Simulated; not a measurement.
# F-CC-F chair bilayer (AB) in a perpendicular field, part 2 of 4

What dipole does a perpendicular field induce in the F-CC-F chair bilayer (AB), and does the gap follow? A positive field points along +c.

Plane-wave DFT, PBE-D3(BJ), built-in PAW (the session's first sound run).

So far, gap on the k-mesh (eV): step 2 (relaxation) 3.09.

In doubt: Bader basins on short bonds can need a finer grid (steps 3, 8), which would bear on Bader charges.

## 3. Atoms held, field 0

A sawtooth potential applies the field, turning back in the middle of the vacuum. With the dipole correction the typed value is the field outside the slab. The induced dipole is small, so the SCF threshold is tight.

The cell differs from the one that the last finished run ended in (c 41.867 → 27.174 Å).

input.yaml

```yaml
crystal:
  lattice:
    - [2.5978529403, 0.0, 0.0]
    - [-1.2989264701, 2.2498066416, 0.0]
    - [0.0, 0.0, 27.1744836199]
  atoms:
    - { symbol: F, position: [0.6666666667, 0.3333333333, 0.3311930459] }
    - { symbol: C, position: [0.6666666667, 0.3333333333, 0.3816610032] }
    - { symbol: C, position: [0.3333333333, 0.6666666667, 0.399771972] }
    - { symbol: F, position: [0.3333333333, 0.6666666667, 0.4502288638] }
    - { symbol: F, position: [0.0, 0.0, 0.5497711362] }
    - { symbol: C, position: [0.0, 0.0, 0.600228028] }
    - { symbol: C, position: [0.6666666667, 0.3333333333, 0.6183389968] }
    - { symbol: F, position: [0.6666666667, 0.3333333333, 0.6688069541] }
kpoints:
  mp_grid: { grid: [24, 24, 1] }
  band_path:
    path: [[0, 0, 0], [0.5, 0, 0], [0.33333333, 0.33333333, 0], [0, 0, 0]]
    npoints: 16
hamiltonian:
  xc: pbe
  dispersion: d3bj
scf:
  occupations: { method: fermi_dirac, width: 0.02585 }
  convergence: { dr2_threshold: 1.0e-10 }
efield:
  axis: 3
  dipole_correction: true
  ramp_position: 0.97
  ramp_width: 0.06
  amplitude: 0
output:
  dos: { projected: true, e_range: [-6, 5] }
  bader: true
  write_potential: true
  write_density: true
  volumetric_format: npy
  elf: true
```

Command:

```sh
dft run input.yaml --threads 4 --pin off --max-ram 6144MiB --backend cpu --events-out ev --progress --plain --runs-dir out
```

Numbers of over 12 decimals in the logs are rounded to 6 here.

Output:

```text
[...]
Crystal: 8 atoms, lattice volume = 158.826 Å³
Basis set: ecut = 420 eV, 3181 PW (Γ)
Bands: 30, of which v1, the nominal top of the filled ones, is band 22 counted from 1 (21 counted from 0)
Symmetry: 6 space group operations
k-points: 61 of 576 (time reversal used)
[...]
SCF iter   1: F=—  HF=-4233.271597 eV  |F-HF|=—  |Δ(HF+E_count)|=         —  Δρ=5.99e-3  dr2=2.32e-2  ethr=1.77e-3  p=0.000 e·Å  D=8.35e-14 V/Å  ΔV_dip=-0.00 eV  dr2_dipole=6.23e-9  V_vac-E_F(+/−)=5.98/5.98 eV  ⟨swp⟩=8.4  Hψ=9899  notcnv=0  defer=5
efield: sawtooth ramp at fractional position 0.9700 (set: `efield.ramp_position`, or a place that a band, a saddle search or an elastic batch's reference lends), width 0.0600; the density the first Hamiltonian is built on has a dipole p = 0.000 e·Å; the dipole correction subtracts the counter field D = 8.35e-14 V/Å, which shifts the + side's vacuum level by -0.00 eV against the − side's; the planar-averaged density in the ramp window peaks in size at 1.7e-5 e/Å³
[...]
SCF iter   2: F=—  HF=-4233.268899 eV  |F-HF|=—  |Δ(HF+E_count)|=   2.70e-3  Δρ=2.58e-3  dr2=5.27e-3  ethr=5.26e-5  p=0.000 e·Å  D=2.94e-5 V/Å  ΔV_dip=-0.00 eV  dr2_dipole=1.02e-8  V_vac-E_F(+/−)=6.06/6.06 eV  ⟨swp⟩=3.0  Hψ=3967  notcnv=0  defer=192
[...]
SCF iter  10: F=-4233.269159 eV  HF=-4233.269159 eV  |F-HF|=3.46e-11  |Δ(HF+E_count)|=  1.55e-10  Δρ=1.77e-7  dr2=2.82e-11  ethr=1.00e-12  p=0.000 e·Å  D=4.07e-7 V/Å  ΔV_dip=-0.00 eV  dr2_dipole=2.73e-12  V_vac-E_F(+/−)=6.13/6.13 eV  ⟨swp⟩=11.5  Hψ=7575  notcnv=0
SCF 1 converged in 10 iterations: F = -4233.269159 eV  dr2 = 2.82e-11
[...]
NSCF: frozen V_eff on 49 k-points
efield: sawtooth ramp at fractional position 0.9700 (kept from the solve that this one continues, or follows in the run), width 0.0600; the density the first Hamiltonian is built on has a dipole p = 0.000 e·Å; the dipole correction subtracts the counter field D = 4.07e-7 V/Å, which shifts the + side's vacuum level by -0.00 eV against the − side's; the planar-averaged density in the ramp window peaks in size at 2.1e-5 e/Å³
[...]
SCF converged after 10 iterations
Free energy (F): -4233.269159 eV
[...]
Internal energy: -4233.269159 eV  (E = F + TS)
E sigma→0 (E₀):  -4233.269159 eV
Fermi energy:    -0.772348 eV
Dipole field:    D = -0.000002 V/Å  (p = -0.000002 e·Å, saw-weighted, corrected)
Work function:   Φ+ = 6.1262 eV   Φ− = 6.1262 eV
Levels:          The Fermi level and band energies are counted from a zero that moves with the ramp; work functions are not
[...]
--- Band table (eV; the first three rows and the last of 61) ---
  k-point 0: bands = [... 18 lower, -2.3453, -2.3453, -2.3379, -2.3379, 0.7516, 1.0223, 5.0517, 5.0622, ... 4 higher]
  k-point 1: bands = [... 18 lower, -2.4725, -2.4651, -2.3898, -2.3822, 0.8552, 1.1272, 5.0589, 5.0742, ... 4 higher]
  k-point 2: bands = [... 18 lower, -2.8073, -2.8011, -2.5120, -2.5032, 1.1213, 1.3926, 5.0984, 5.1120, ... 4 higher]
  k-point 60: bands = [... 18 lower, -6.0111, -5.9555, -5.3424, -5.3424, 6.6056, 6.6105, 6.6105, 6.6177, ... 4 higher]
--- Bader charges: 8 sites ---
  site symbol  charge [e]  shift [e]
     0      F     -0.6022     0.0040
     1      C      0.6021     0.0040
     2      C      0.6024     0.0040
     3      F     -0.6023     0.0040
     4      F     -0.6023     0.0040
     5      C      0.6024     0.0040
     6      C      0.6021     0.0040
     7      F     -0.6022     0.0040
  estimated error of the sums over rays = 5.8e-4 e
```

Elapsed: 77 s, on 4 threads of Arm Neoverse N1, shared host; peak memory 0.6 GiB.

In the SCF lines HF is the Harris–Foulkes energy and dr2 the Hartree energy of the density residual, in eV; the loop may stop once dr2 is under the threshold and the program's other checks hold. Hψ counts applications of the Hamiltonian.

This step gave:

```
dipole along the normal            : -1.83e-6 e·Å
gap along the path                 : 3.089 eV
smallest direct gap along the path : 3.089 eV
ionisation energy, upper face      : 7.692 eV
electron affinity, upper face      : 4.602 eV
gap, the smaller of path and mesh  : 3.089 eV
```

Running mean over a fixed 2.7 Å (it still follows the layers) of the planar mean; the ramp of the sawtooth is left out. Electron's electrostatic potential energy less the Fermi level against z:

```tsv
z (Å)	electron's electrostatic potential energy less the Fermi level (eV)
4	6.13
5	6.13
6	6.12
7	5.98
8	2.58
9	-2.51
10	-10.3
11	-10.3
12	-4.79
13	1.51
14	1.82
15	-3.07
16	-10.4
17	-10.3
18	-4.17
19	1.92
20	5.75
21	6.12
22	6.13
23	6.13
24	6.13
```

The density of states has structure finer than the step of the table below, so its rows give means over 0.25 eV, whole bins alone (the curve runs from -6 to 3.51 eV). Peaks (eV: height): -5.560: 14.7, -5.150: 12.2, -3.020: 4.52.

Density of states against energy, zero at the Fermi level of the run, which the smearing sets inside the gap; means over each step:

energy (eV), density of states (states/eV a cell) and a bar:
```
    -5.75        2.6 ########
    -5.50        9.6 ##############################
    -5.25        7.6 ########################
    -5.00        7.6 ########################
    -4.75        4.9 ###############
    -4.50        1.8 ######
    -4.25        1.9 ######
    -4.00        1.9 ######
    -3.75        2.0 ######
    -3.50        2.2 #######
    -3.25        2.6 ########
    -3.00        3.4 ###########
    -2.75        2.1 #######
    -2.50        1.6 #####
    -2.25        1.2 ####
    -2.00        1.0 ###
    -1.75        0.9 ###
    -1.50        0.1 
    -1.25        0.0 
    -1.00        0.0 
    -0.75        0.0 
    -0.50        0.0 
    -0.25        0.0 
     0.00        0.0 
     0.25        0.0 
     0.50        0.0 
     0.75        0.0 
     1.00        0.0 
     1.25        0.0 
     1.50        0.0 
     1.75        0.2 #
     2.00        0.3 #
     2.25        0.4 #
     2.50        0.4 #
     2.75        0.5 ##
     3.00        0.7 ##
     3.25        0.8 ###
```

Projected DOS per atom over height of the atomic layer and energy from the Fermi level. Layers: F C C F F C C F from below.

Ten even steps from '0' (0.00 states/eV) to '9' (2.00 states/eV), each cell a mean:
```
00000000
00000000
00000000
00000000
00000000
00000000
00000000
00000000
00000000
00000000
00000000
00000000
00000000
00000000
11111111
21122112
10011001
10011001
20022002
70077007
90099009
30033003
```
Columns: height of the atomic layer (Å) from 9 to 18.2 (not evenly spaced); rows upwards: energy from the Fermi level (eV) from -5.96 to 3.49.

Electronic bands along the path, in eV, zero at the Fermi level of the run, which the smearing sets inside the gap:

```tsv
point	band 19	band 20	band 21	band 22	band 23	band 24	band 25	band 26
Γ	-1.57	-1.57	-1.57	-1.57	1.52	1.79	5.82	5.83
halfway	-4.06	-4.02	-2.48	-2.46	3.21	3.34	6.19	6.36
M	-5.16	-5.13	-3.01	-2.99	3.88	3.89	7.13	7.30
halfway	-5.30	-5.26	-3.77	-3.75	5.79	5.85	7.55	7.63
K	-5.24	-5.18	-4.57	-4.57	7.38	7.38	7.38	7.39
halfway	-4.10	-4.04	-3.09	-3.09	4.03	4.19	7.23	7.31
Γ	-1.57	-1.57	-1.57	-1.57	1.52	1.79	5.82	5.83
```

Valence density in the ca plane at fractional y = 0.333, with atoms of F and C within 0.2 Å of it. It is the smooth field of the valence electrons, not physical close to the nuclei.

Ten steps, logarithmic in the rise over the least value, from '0' (0 e/Å³) to '9' (12 e/Å³), each cell a mean:
```
00000000000000000025654455321210000122124554
00000000000000000137985555311100000011124555
00000000000000000148986555310000000000124555
00000000000000000036875555311110000011124555
00000000000000000024553454322221000122224543
00000000000000000001221244323431000233334432
00000000000000000001111234333431001244334432
00000000000000000012222344323331000233234432
```
Columns run along c (16.0 Å, from fractional 0.06 to 0.65 of the cell), rows up along a (2.6 Å). Atoms in or near the plane, at fractional coordinates: F at (0.33, 0.67), C at (0.38, 0.67), C at (0.62, 0.67).

Electrostatic potential energy in the ca plane at fractional y = 0.333, with atoms of F and C within 0.2 Å of it. With pseudopotentials it is smooth inside the atoms' cores, unlike the true potential.

Values in eV, 5 rows by 16 columns, each cell a mean:
```
  5   5   5   5   5   5   3 -24 -23 -14   2   5   5   3  -8 -28
  5   5   5   5   5   5   0 -45 -41 -25   2   5   5   3 -15 -45
  5   5   5   5   5   5   4 -21 -21 -13   2   5   5   3  -7 -25
  5   5   5   5   5   5   5   3  -3  -8  -1   4   5   0  -6  -5
  5   5   5   5   5   5   5   3  -3  -7  -1   4   5   0  -6  -5
```
Columns run along c (16.0 Å, from fractional 0.06 to 0.65 of the cell; values clipped at the 3rd and 97th percentile), rows up along a (2.6 Å). Atoms in or near the plane, at fractional coordinates: F at (0.33, 0.67), C at (0.38, 0.67), C at (0.62, 0.67).

ELF in the ca plane at fractional y = 0.333, with atoms of F and C within 0.2 Å of it. It is the smooth field of the valence electrons, not physical close to the nuclei.

Values, 5 rows by 16 columns, each cell a mean:
```
0.00 0.00 0.00 0.00 0.00 0.01 0.35 0.77 0.51 0.54 0.13 0.07 0.05 0.18 0.41 0.56
0.00 0.00 0.00 0.00 0.00 0.01 0.41 0.65 0.43 0.34 0.02 0.01 0.01 0.02 0.30 0.33
0.00 0.00 0.00 0.00 0.00 0.00 0.34 0.76 0.51 0.56 0.17 0.10 0.05 0.18 0.41 0.57
0.00 0.00 0.00 0.00 0.00 0.00 0.07 0.24 0.31 0.52 0.51 0.33 0.20 0.61 0.41 0.43
0.00 0.00 0.00 0.00 0.00 0.00 0.08 0.27 0.31 0.52 0.51 0.33 0.20 0.60 0.42 0.44
```
Columns run along c (16.0 Å, from fractional 0.06 to 0.65 of the cell), rows up along a (2.6 Å). Atoms in or near the plane, at fractional coordinates: F at (0.33, 0.67), C at (0.38, 0.67), C at (0.62, 0.67).

The gap is 3.09 eV, with the valence edge 7.69 eV and the conduction edge 4.60 eV under the upper vacuum level.

## 4. Single point, field 0.1 V/Å

input.yaml: that of step 3 with these lines changed.

```diff
@@ -30,6 +30,4 @@
   ramp_width: 0.06
-  amplitude: 0
+  amplitude: 0.1
 output:
-  dos: { projected: true, e_range: [-6, 5] }
-  bader: true
   write_potential: true
@@ -37,2 +35 @@
   volumetric_format: npy
-  elf: true
```

Output:

```text
[...]
Crystal: 8 atoms, lattice volume = 158.826 Å³
Basis set: ecut = 420 eV, 3181 PW (Γ)
Bands: 30, of which v1, the nominal top of the filled ones, is band 22 counted from 1 (21 counted from 0)
Symmetry: 6 space group operations
k-points: 61 of 576 (time reversal used)
[...]
k-point 0: bands = [... 18 lower, -2.4666, -2.4666, -2.2164, -2.2164, 0.7014, 1.0720, 4.6355, 4.9379, ... 4 higher]
  k-point 1: bands = [... 18 lower, -2.5938, -2.5111, -2.3436, -2.2608, 0.8051, 1.1767, 4.6843, 4.9611, ... 4 higher]
  k-point 2: bands = [... 18 lower, -2.9292, -2.6790, -2.6327, -2.3824, 1.0710, 1.4423, 4.8177, 5.0335, ... 4 higher]
  k-point 60: bands = [... 18 lower, -5.8991, -5.8621, -5.4662, -5.2173, 6.4724, 6.4996, 6.7211, 6.7507, ... 4 higher]
[key lines of the parts left out:]
SCF converged after 12 iterations
Free energy (F): -4233.270272 eV
Fermi energy:    -0.743940 eV
Dipole field:    D = 0.025360 V/Å  (p = 0.022260 e·Å, saw-weighted, corrected)
```

Run time: 44 s. Hardware: 4 threads; peak memory 0.58 GiB; 1.7 min of CPU time.

The dipole is 0.0223 e·Å, and the gap 2.918 eV.

## 5. Single point, field -0.1 V/Å

input.yaml: that of step 4 with these lines changed.

```diff
@@ -30,3 +30,3 @@
   ramp_width: 0.06
-  amplitude: 0.1
+  amplitude: -0.1
 output:
```

Output:

```text
[...]
Crystal: 8 atoms, lattice volume = 158.826 Å³
Basis set: ecut = 420 eV, 3181 PW (Γ)
Bands: 30, of which v1, the nominal top of the filled ones, is band 22 counted from 1 (21 counted from 0)
Symmetry: 6 space group operations
k-points: 61 of 576 (time reversal used)
[...]
k-point 0: bands = [... 18 lower, -2.4666, -2.4666, -2.2164, -2.2164, 0.7014, 1.0720, 4.6355, 4.9379, ... 4 higher]
  k-point 1: bands = [... 18 lower, -2.5938, -2.5111, -2.3436, -2.2608, 0.8051, 1.1767, 4.6843, 4.9611, ... 4 higher]
  k-point 2: bands = [... 18 lower, -2.9292, -2.6790, -2.6327, -2.3824, 1.0710, 1.4423, 4.8177, 5.0335, ... 4 higher]
  k-point 60: bands = [... 18 lower, -5.8991, -5.8621, -5.4662, -5.2173, 6.4724, 6.4996, 6.7211, 6.7507, ... 4 higher]
[key lines of the parts left out:]
SCF converged after 12 iterations
Free energy (F): -4233.270272 eV
Fermi energy:    -0.743941 eV
Dipole field:    D = -0.025360 V/Å  (p = -0.022259 e·Å, saw-weighted, corrected)
```

The job ended after 44 s (4 threads; peak memory 0.58 GiB).

The dipole is -0.0223 e·Å, and the gap 2.918 eV.

## 6. Single point, field 0.2 V/Å

input.yaml: that of step 5 with these lines changed.

```diff
@@ -30,3 +30,3 @@
   ramp_width: 0.06
-  amplitude: -0.1
+  amplitude: 0.2
 output:
```

Output:

```text
[...]
Crystal: 8 atoms, lattice volume = 158.826 Å³
Basis set: ecut = 420 eV, 3181 PW (Γ)
Bands: 30, of which v1, the nominal top of the filled ones, is band 22 counted from 1 (21 counted from 0)
Symmetry: 6 space group operations
k-points: 61 of 576 (time reversal used)
[...]
k-point 0: bands = [... 18 lower, -2.5916, -2.5916, -2.0913, -2.0913, 0.5989, 1.1729, 4.1142, 4.8127, ... 4 higher]
  k-point 1: bands = [... 18 lower, -2.7187, -2.6360, -2.2184, -2.1357, 0.7027, 1.2775, 4.1653, 4.8279, ... 4 higher]
  k-point 2: bands = [... 18 lower, -3.0540, -2.7575, -2.5537, -2.2572, 0.9684, 1.5432, 4.3159, 4.8730, ... 4 higher]
  k-point 60: bands = [... 18 lower, -5.8070, -5.7165, -5.5859, -5.0914, 6.3331, 6.3884, 6.8314, 6.8893, ... 4 higher]
[key lines of the parts left out:]
SCF converged after 12 iterations
Free energy (F): -4233.273610 eV
Fermi energy:    -0.732606 eV
Dipole field:    D = 0.050722 V/Å  (p = 0.044520 e·Å, saw-weighted, corrected)
```

Wall time 45 s (4 threads); peak memory 0.58 GiB.

The dipole is 0.0445 e·Å, and the gap 2.690 eV.

## 7. Single point, field -0.2 V/Å

input.yaml: that of step 6 with these lines changed.

```diff
@@ -30,3 +30,3 @@
   ramp_width: 0.06
-  amplitude: 0.2
+  amplitude: -0.2
 output:
```

Output:

```text
[...]
Crystal: 8 atoms, lattice volume = 158.826 Å³
Basis set: ecut = 420 eV, 3181 PW (Γ)
Bands: 30, of which v1, the nominal top of the filled ones, is band 22 counted from 1 (21 counted from 0)
Symmetry: 6 space group operations
k-points: 61 of 576 (time reversal used)
[...]
k-point 0: bands = [... 18 lower, -2.5916, -2.5916, -2.0913, -2.0913, 0.5989, 1.1729, 4.1142, 4.8127, ... 4 higher]
  k-point 1: bands = [... 18 lower, -2.7187, -2.6360, -2.2184, -2.1357, 0.7027, 1.2775, 4.1653, 4.8279, ... 4 higher]
  k-point 2: bands = [... 18 lower, -3.0540, -2.7575, -2.5537, -2.2572, 0.9684, 1.5432, 4.3159, 4.8730, ... 4 higher]
  k-point 60: bands = [... 18 lower, -5.8070, -5.7165, -5.5859, -5.0914, 6.3331, 6.3884, 6.8314, 6.8893, ... 4 higher]
[key lines of the parts left out:]
SCF converged after 12 iterations
Free energy (F): -4233.273610 eV
Fermi energy:    -0.732607 eV
Dipole field:    D = -0.050722 V/Å  (p = -0.044520 e·Å, saw-weighted, corrected)
```

Run time: 46 s. Hardware: 4 threads; peak memory 0.58 GiB; 1.7 min of CPU time.

The dipole is -0.0445 e·Å, and the gap 2.690 eV.

## 8. Single point, field 0.35 V/Å

input.yaml: that of step 7 with these lines changed.

```diff
@@ -30,4 +30,6 @@
   ramp_width: 0.06
-  amplitude: -0.2
+  amplitude: 0.35
 output:
+  dos: { projected: true, e_range: [-6, 5] }
+  bader: true
   write_potential: true
@@ -35 +37,2 @@
   volumetric_format: npy
+  elf: true
```

Output:

```text
[...]
Crystal: 8 atoms, lattice volume = 158.826 Å³
Basis set: ecut = 420 eV, 3181 PW (Γ)
Bands: 30, of which v1, the nominal top of the filled ones, is band 22 counted from 1 (21 counted from 0)
Symmetry: 6 space group operations
k-points: 61 of 576 (time reversal used)
[...]
--- Bader charges: 8 sites ---
  site symbol  charge [e]  shift [e]
     0      F     -0.6096     0.0040
     1      C      0.5972     0.0042
     2      C      0.6072     0.0038
     3      F     -0.5953     0.0040
     4      F     -0.6092     0.0041
     5      C      0.5975     0.0042
     6      C      0.6069     0.0038
     7      F     -0.5947     0.0040
  estimated error of the sums over rays = 5.7e-4 e
[key lines of the parts left out:]
SCF converged after 12 iterations
Free energy (F): -4233.282793 eV
Fermi energy:    -0.727873 eV
Dipole field:    D = 0.088769 V/Å  (p = 0.077915 e·Å, saw-weighted, corrected)
```

Wall time 91 s (4 threads); peak memory 0.59 GiB; 3.8 min of CPU time.

The dipole is 0.0779 e·Å, and the gap 2.324 eV.

## 9. Response, atoms held

This step: plane-wave DFT, PBE-D3(BJ), built-in PAW; response to a field along the normal, atoms held.

The dipoles give the slope, and the difference of two potentials shows where the field is screened.

Numbers from this step:

```yaml
equivalent_conductor_thickness_p_eps_0ae: 6.892 Å
distance_between_the_outer_atoms: 9.174 Å
```

Dipole of the cell against applied field:

```tsv
applied field (V/Å)	dipole of the cell (e·Å)
-0.200	-0.0445
-0.100	-0.0223
0.000	-1.8e-6
0.100	0.0223
0.200	0.0445
0.350	0.0779
```

Local field over the applied field, running mean. From the potentials at -0.1 and 0.1 V/Å; running mean over 2.5 Å. Local field over applied field against z:

```tsv
z (Å)	local field over applied field
4.5	1.000
5.0	1.000
5.5	1.000
6.0	0.998
6.5	0.991
7.0	0.962
7.5	0.873
8.0	0.735
8.5	0.588
9.0	0.451
9.5	0.296
10.0	0.227
10.5	0.220
11.0	0.223
11.5	0.248
12.0	0.378
12.5	0.516
13.0	0.624
13.5	0.672
14.0	0.651
14.5	0.556
15.0	0.432
15.5	0.282
16.0	0.225
16.5	0.220
17.0	0.224
17.5	0.257
18.0	0.398
18.5	0.540
19.0	0.683
19.5	0.827
20.0	0.939
20.5	0.985
21.0	0.997
21.5	0.999
22.0	1.000
22.5	1.000
23.0	1.000
```

The induced electron density oscillates, so the rows of the table below give means over windows of 0.5 Å about each position, cut where the curve ends. Its maxima inside the range that stand out by 2 % of the span (Å: e/Å³ per V/Å): 8.49: 0.00456, 9.20: 0.00131, 10.33: 0.00447, 11.46: 0.00112, 12.17: -2.1e-4, 14.44: 0.00454, 15.14: 0.00134, 16.28: 0.00447, 17.41: 0.00114, 18.12: -1.9e-4. Its minima: 9.06: 1.9e-4, 9.77: -0.00114, 10.90: -0.00447, 12.03: -0.00134, 12.74: -0.00454, 15.00: 2.1e-4, 15.71: -0.00112, 16.84: -0.00447, 17.97: -0.00131, 18.68: -0.00456.

Electrons, planar mean, per unit field. Table of induced electron density by z; means over each step:

```tsv
z (Å)	induced electron density (e/Å³ per V/Å)
5.0	1.6e-7
5.5	8.4e-7
6.0	4.6e-6
6.5	2.5e-5
7.0	1.3e-4
7.5	5.8e-4
8.0	0.00216
8.5	0.00406
9.0	0.00112
9.5	-1.5e-4
10.0	8.0e-4
10.5	0.00178
11.0	-0.00282
11.5	7.0e-4
12.0	-7.1e-4
12.5	-0.00289
13.0	-0.00320
13.5	-4.4e-4
14.0	0.00221
14.5	0.00390
15.0	9.6e-4
15.5	-3.9e-4
16.0	0.00137
16.5	8.9e-4
17.0	-0.00241
17.5	6.9e-4
18.0	-7.2e-4
18.5	-0.00335
19.0	-0.00307
19.5	-9.3e-4
20.0	-2.2e-4
20.5	-4.4e-5
21.0	-8.4e-6
21.5	-1.5e-6
22.0	-2.7e-7
```

The smaller of the gaps on the path and on the k-mesh, counted as 0 under 0.03 eV; in a wide-gap layer a fall can come from a state in the tilted vacuum. The gap by applied field:

```tsv
applied field (V/Å)	gap (eV)
-0.200	2.69
-0.100	2.92
0.000	3.09
0.100	2.92
0.200	2.69
0.350	2.32
```

By hand: between -0.1 and 0.1 V/Å the dipole changes by 0.04452 e·Å, a slope of 0.2226 e·Å²/V. A perfect conductor of thickness t has p = ε₀AEt, so t = 180.95 × 0.2226 / 5.845 = 6.89 Å (e/ε₀ = 180.95 V·Å, A in Å²).

The induced dipole is that of a conductor 6.89 Å thick.

[end of part 2 of 4]

[Logs are printed without paths, hosts, clocks, repeated set-up lines and the standing remarks that a program may print on its own settings, such as how far it seeks lower states.]

[Hosts, paths, dates, database ids (printed as entryN), source tags and the programs' standing remarks are cut or masked in the printed files.]

[Maps of the electrostatic potential energy from the program leave out the sawtooth potential of an applied field or a dipole correction, so their vacuum need not be flat; planar profiles and work functions include it.]
